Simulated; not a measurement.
# KCl(001) slab, 2 layers: from the cell to its phonons, part 2 of 2

The cell of KCl(001) slab, 2 layers is at rest. What are its phonons? After the zone centre comes a 4×4×1 q mesh on a 4×4×1 k mesh.

DFT PBE, scalar-relativistic, plane waves, PAW; PAW set soft_1.

So far. Step 2 (Linear response at the zone centre): Before it was imposed, the acoustic sum rule was missed by 1.7e-4 eV/Å² and the charge sum rule by 0.0020 e. Small misses are needed for a sound result but don't prove that mesh and cutoff are converged. The lowest optical mode is real, 46.4 cm⁻¹.

## (3) Phonons on a q mesh

Stability and thermal properties need the whole zone. Linear response on a 4×4×1 q mesh gives force constants as far as a supercell of that size would, and the tensors from the zone-centre run are typed in so that the long-range dipole term is interpolated apart.

input.yaml reads:

```yaml
crystal:
  lattice:
    - [3.1288768475, 3.1288768475, 0.0]
    - [-3.1288768475, 3.1288768475, 0.0]
    - [0.0, 0.0, 30.09002742]
  atoms:
    - { symbol: Cl, position: [0.5, 0.5, 0.2146279189] }
    - { symbol: Cl, position: [0.0, 0.0, 0.3219285878] }
    - { symbol: K, position: [0.0, 0.0, 0.2166299311] }
    - { symbol: K, position: [0.5, 0.5, 0.3199265757] }
  periodic: [true, true, false]
kpoints:
  mp_grid: { grid: [4, 4, 1] }
hamiltonian:
  xc: pbe
  pseudopotentials: { kind: paw, paw: { folder: soft_1 } }
scf:
  occupations: { method: fixed }
output:
  eigenvalues: true
phonons:
  method: dfpt
  qmesh: [4, 4, 1]
  temperatures: { t_max: 1000, t_step: 50 }
  qpath:
    path: [[0.0, 0.0, 0.0], [0.0, 0.5, 0.0], [0.5, 0.5, 0.0], [0.0, 0.0, 0.0]]
    npoints: 10
  isolated: true
  non_analytic_term:
    high_frequency_dielectric_tensor: [[1.2907, 0.0, 0.0], [0.0, 1.2907, 0.0], [0.0, 0.0, 1.1263]]
    born_effective_charges:
      - { species: Cl, tensor: [[-1.1728, 0.0, 0.0], [0.0, -1.1728, 0.0], [0.0, 0.0, -0.4737]] }
      - { species: Cl, tensor: [[-1.1728, 0.0, 0.0], [0.0, -1.1728, 0.0], [0.0, 0.0, -0.4737]] }
      - { species: K, tensor: [[1.1728, 0.0, 0.0], [0.0, 1.1728, 0.0], [0.0, 0.0, 0.4737]] }
      - { species: K, tensor: [[1.1728, 0.0, 0.0], [0.0, 1.1728, 0.0], [0.0, 0.0, 0.4737]] }
    source: "zone-centre run at this cell"
```

Command:

```console
dft run input.yaml --threads 4 --pin off --max-ram 16384MiB --backend cpu --events-out ev --progress --plain --runs-dir out
```

Numbers of over 12 decimals in the logs are rounded to 6 here.

The log of the run:

```text
Warning: phonons: the dynamical matrix that this run interpolates holds no multipole term above the dipole-dipole one, and a site of this crystal is no centre of inversion, so its interpolated transverse optical and acoustic branches and sound speeds can stay off near Gamma, and the density of states and the thermodynamics with them. What a run solves at a wave vector of phonons.qpoints, Gamma apart, where the deck admits one, is free of this, and under fd what a larger phonons.supercell samples
[...]
Crystal: 4 atoms, lattice volume = 589.155 Å³
Basis set: ecut = 420 eV, 11637 PW (Γ), exchange–correlation on 60×60×432 points (8 copies of the dense FFT grid, shifted against one another)
Bands: 20, of which v1, the nominal top of the filled ones, is band 16 counted from 1 (15 counted from 0)
Symmetry: 16 space group operations
k-points: 6 of 16 (irreducible under 8 space group operations)
[...]
SCF iter   1: F=—  HF=-5243.223393 eV  |F-HF|=—  |Δ(HF+E_count)|=         —  Δρ=1.31e-2  dr2=2.95e0  ethr=3.10e-3  ⟨swp⟩=8.0  Hψ=658  notcnv=0  defer=10
[...]
SCF iter  10: F=-5242.170298 eV  HF=-5242.170298 eV  |F-HF|=1.09e-11  |Δ(HF+E_count)|=  2.06e-10  Δρ=3.77e-8  dr2=7.70e-12  ethr=1.00e-12  ⟨swp⟩=20.7  Hψ=1161  notcnv=0
SCF 1 converged in 10 iterations: F = -5242.170298 eV  dr2 = 7.70e-12
[...]
NSCF: frozen V_eff on 6 k-points
[...]
DFPT response loops at q = (0, 0, 0) (fractional): preconditioner auto → none (the input reference at scf.mixing.eps_inf says where Resta's filter doesn't serve); β = 0.50; Broyden in place of MSR1
[...]
SCF converged after 10 iterations
Free energy (F): -5242.170298 eV
[...]
Internal energy: -5242.170298 eV  (E = F + TS)
E sigma→0 (E₀):  -5242.170298 eV
Fermi energy:    -6.237291 eV
[...]
--- Band table (eV; the first three rows and the last of 6) ---
  k-point 0: bands = [... 12 lower, -6.3357, -6.3357, -6.2373, -6.2373, -1.2786 (-1.2787°), -0.7087 (-0.7095°), 0.1747, 0.4749]
  k-point 1: bands = [... 12 lower, -6.5220, -6.4273, -6.3739, -6.3611, -0.6115 (-0.6117°), -0.2521 (-0.2529°), 0.7232, 0.9587]
  k-point 2: bands = [... 12 lower, -6.4977, -6.4977, -6.4607, -6.4607, 0.7427, 0.7427, 1.0097, 1.0097]
  k-point 5: bands = [... 12 lower, -6.5427, -6.5427, -6.4045, -6.4045, 0.7314, 0.7314, 1.8179, 1.8179]
  ° read free of the cell's end (the report's vacuum.weakly_bound_levels)
--- Phonons (Γ-DFPT): 8 representative perturbations + reference (Σ response iterations 37) ---
  ASR residual: 1.923e-4 → 0.000e0 eV/Å²; symmetrization residual: 2.499e-6 eV/Å²
[...]
ASR residual per site (eV/Å²): 1.32e-4 1.92e-4 6.92e-5 3.90e-5
[...]
--- Phonons (arbitrary-q DFPT): 6 irreducible q on the 4×4×1 mesh ---
  q = [0.0000, 0.0000, 0.0000] (star 1, of the zone-centre solve; hermiticity 3.02e-6, symmetrization 5.32e-13, taken by the last average 1.13e-5): -0.00 0.00 0.00 46.38 46.38 102.44 107.93 143.48 143.48 145.21 145.21 161.45
  q = [0.0000, 0.2500, 0.0000] (star 4, 8 solved perturbations in 112 linear systems a pass and spin channel, the states on 16 of 16 k-point pairs; hermiticity 1.84e-6, symmetrization 1.99e-8, taken by the last average 1.03e-5): 23.99 56.30 70.11 75.31 87.84 95.68 105.01 114.14 134.22 134.68 164.16 186.68
[...]
q = [0.2500, 0.2500, 0.0000] (star 4, 12 solved perturbations on 10 of 16 k-point pairs; hermiticity 2.67e-6, symmetrization 1.40e-8, taken by the last average 8.53e-6): 31.13 51.59 75.65 78.26 99.25 100.25 115.12 118.95 141.87 146.74 148.96 159.57
[...]
sum rule: each row above includes the acoustic sum rule's correction from the zone centre's row sums; it moved no ω² by more than (1.21 cm⁻¹)²
  mesh force constants: q→R imaginary residual 1.29e-18; ASR residual 1.923e-4 → 0.000e0 eV/Å²; symmetrization residual 4.441e-16 eV/Å²
  interpolated dispersion: 31 rows × 12 modes
  density of states and harmonic sums: on the 16×16×1 q-mesh, interpolated from the force constants of a 4×4×1 supercell (with the dipole–dipole term of supplied tensors)
  largest difference from the sums on the solved wave vectors: F 6.18e-2 eV, S 7.70e-5 and C_V 1.51e-5 eV/K
  zero-point energy: 0.078310 eV/cell   skipped modes (ω ≤ 0): 3   left out of the sums: 9.77e-4 of the cell's modes: C_V's classical limit lies that fraction below 3 k_B per atom; for a crystal, a wire or a layer, F and S can be off by more, and a phonons.interpolated_qmesh denser along its periods is the remedy for the sampling
```

Elapsed: 3.6 min, on 4 threads of Arm Neoverse V2, shared host; peak memory 1.4 GiB; 14 min of CPU time.

This step gave:

* sum-rule residual before enforcement: 1.92e-4 eV/Å²
* lowest frequency on the path: 0 cm⁻¹
* highest frequency on the path or at a solved wavevector: 187.8 cm⁻¹
* mean frequency: 105.3 cm⁻¹
* lowest mode on the q mesh (acoustic modes at Γ apart): 23.99 cm⁻¹
* zero-point energy per atom: 19.58 meV
* heat capacity at 300 K: 24.32 J/(mol atoms K)
* vibrational entropy at 300 K: 44.79 J/(mol atoms K)

Frequencies (cm⁻¹) solved at each irreducible wavevector; negative means imaginary. Frequencies by wavevector, by row:

```csv
q in reciprocal lattice units,star,mode 1,mode 2,mode 3,mode 4,mode 10,mode 11,mode 12
0 0 0,1,0,0,0,46.4,145.2,145.2,161.4
0 0.25 0,4,24,56.3,70.1,75.3,134.7,164.2,186.7
0 -0.5 0,2,56.9,56.9,99.3,99.3,140.3,155.4,155.4
0.25 0.25 0,4,31.1,51.6,75.7,78.3,146.7,149,159.6
0.25 -0.5 0,4,51.1,51.1,83.6,83.6,144.1,148.3,148.3
-0.5 -0.5 0,1,46,46,71.6,71.6,149.8,152.5,152.5
```

Interpolated from a 4×4×1 q mesh, with the LO-TO term (at Γ the limit along the path; where Γ stands inside the path, tables give the limit on arrival). Phonon branches along the path, in cm⁻¹:

```csv
point,branch 1,branch 2,branch 3,branch 4,branch 9,branch 10,branch 11,branch 12
Γ,0,0,0,46,144,145,145,161
halfway,24,56,70,75,134,135,164,187
X,57,57,99,99,140,140,156,156
halfway,51,51,84,84,144,144,148,148
M,46,46,72,72,150,150,152,152
halfway,31,52,76,78,142,147,149,160
Γ,0,0,0,46,144,145,145,161
```

The phonon density of states has structure finer than the step of the table below, so its rows give means over 10 cm⁻¹, whole bins alone (the curve runs from 1 to 189 cm⁻¹). Peaks (cm⁻¹: height): 101.0: 0.274, 115.0: 0.122, 141.0: 0.159, 149.0: 0.219.

Tetrahedra on a 16×16×1 mesh, mean over bins of 2 cm-1. Interpolated from a 4×4×1 q mesh. The phonon density of states by wavenumber; means over each step:

```csv
wavenumber (cm⁻¹),phonon density of states (1/cm⁻¹/cell)
10,0.00936
20,0.0170
30,0.0264
40,0.0428
50,0.0618
60,0.0571
70,0.0726
80,0.0717
90,0.0815
100,0.173
110,0.0797
120,0.0864
130,0.0671
140,0.119
150,0.126
160,0.0562
170,0.0184
180,0.0261
```

The partial phonon density of states has structure finer than the step of the table below, so its rows give means over 5 cm⁻¹, whole bins alone (the curve runs from -12 to 205 cm⁻¹). Peaks (cm⁻¹: height): Cl 48.0: 0.0348, 79.4: 0.0375, 102.6: 0.0986, 113.5: 0.0607, 146.2: 0.103; K 79.4: 0.0497, 101.2: 0.123, 144.8: 0.0809.

Phonopy on the run's constants, 13x13x1 mesh, Gaussian sigma 2.0 cm-1. Interpolated from a 4×4×1 q mesh. The partial phonon density of states by wavenumber; means over each step; values in 1/cm⁻¹/cell:

```csv
wavenumber (cm⁻¹),Cl,K
-5,0.00110,0.00121
0,0.00319,0.00351
5,0.00196,0.00216
10,0.00387,0.00423
15,0.00543,0.00594
20,0.00906,0.00986
25,0.00888,0.00957
30,0.0117,0.0125
35,0.0173,0.0187
40,0.0199,0.0211
45,0.0271,0.0292
50,0.0311,0.0341
55,0.0249,0.0280
60,0.0295,0.0339
65,0.0251,0.0299
70,0.0333,0.0403
75,0.0330,0.0411
80,0.0333,0.0444
85,0.0245,0.0330
90,0.0419,0.0547
95,0.0472,0.0633
100,0.0827,0.106
105,0.0676,0.0657
110,0.0460,0.0327
115,0.0545,0.0363
120,0.0380,0.0355
125,0.0371,0.0412
130,0.0370,0.0355
135,0.0477,0.0341
140,0.0486,0.0417
145,0.0893,0.0747
150,0.0813,0.0586
155,0.0380,0.0307
160,0.0341,0.0293
165,0.0224,0.0199
170,0.0133,0.0116
175,0.00864,0.00747
180,0.00972,0.00881
185,0.00848,0.00773
190,0.00278,0.00256
195,1.4e-4,1.3e-4
200,0,0
```

Harmonic thermodynamic functions per atom, from the density of states. Interpolated from a 4×4×1 q mesh. Thermodynamic functions, by row:

```csv
T (K),F_vib (meV/atom),S (J/mol-atom/K),C_V (J/mol-atom/K)
0,19.58,0,0
100,10.84,19.61,20.33
200,-18.21,35.05,23.61
300,-59.9,44.79,24.32
400,-110.1,51.83,24.58
500,-166.8,57.33,24.7
600,-228.6,61.84,24.77
700,-294.7,65.66,24.81
800,-364.5,68.97,24.83
900,-437.6,71.9,24.85
1000,-513.5,74.52,24.86
```

Symmetry leaves 6 wavevectors to solve. The lowest mode among them, the acoustic zeros apart, lies at q = (0, 0.25, 0) and is real, 24.0 cm⁻¹.

## (4) Outcome

- space group (within 0.01 Å): P4/nmm
- area per atom: 4.89 Å²
- gap on the k-mesh: 4.96 eV
- highest optical mode at the zone centre (no LO-TO term): 161 cm⁻¹
- lowest optical zone-centre mode: 46.4 cm⁻¹
- largest Born charge (third of the trace): -0.940 e
- lowest mode on the q mesh (acoustic modes at Γ apart): 24.0 cm⁻¹
- highest frequency on the path or at a solved wavevector: 188 cm⁻¹
- zero-point energy per atom: 19.6 meV
- heat capacity at 300 K: 24.3 J/(mol atoms K)
- vibrational entropy at 300 K: 44.8 J/(mol atoms K)
- imaginary modes on the 4×4×1 q mesh: none

In words: The structure is a minimum as far as tested: no mode is imaginary at the 6 irreducible wavevectors of the 4×4×1 mesh, and the softest away from the acoustic zeros lies at 24 cm⁻¹. Without the field, the optical modes at Γ span 46 to 161 cm⁻¹. The strongest infrared line is at 144 cm⁻¹. In a sheet or slab the interpolated bending branch near Γ is rough, since the rotational sum rule isn't imposed. Dielectric tensors refer to the cell with its vacuum. The starting cell was built on a prototype and not taken from a measurement. These are harmonic frequencies at zero temperature: anharmonic shifts, linewidths and thermal expansion are left out.

[Logs are printed without paths, hosts, clocks, repeated set-up lines and the standing remarks that a program may print on its own settings, such as how far it seeks lower states.]

[Hosts, paths, dates, database ids (printed as entryN), source tags and the programs' standing remarks are cut or masked in the printed files.]
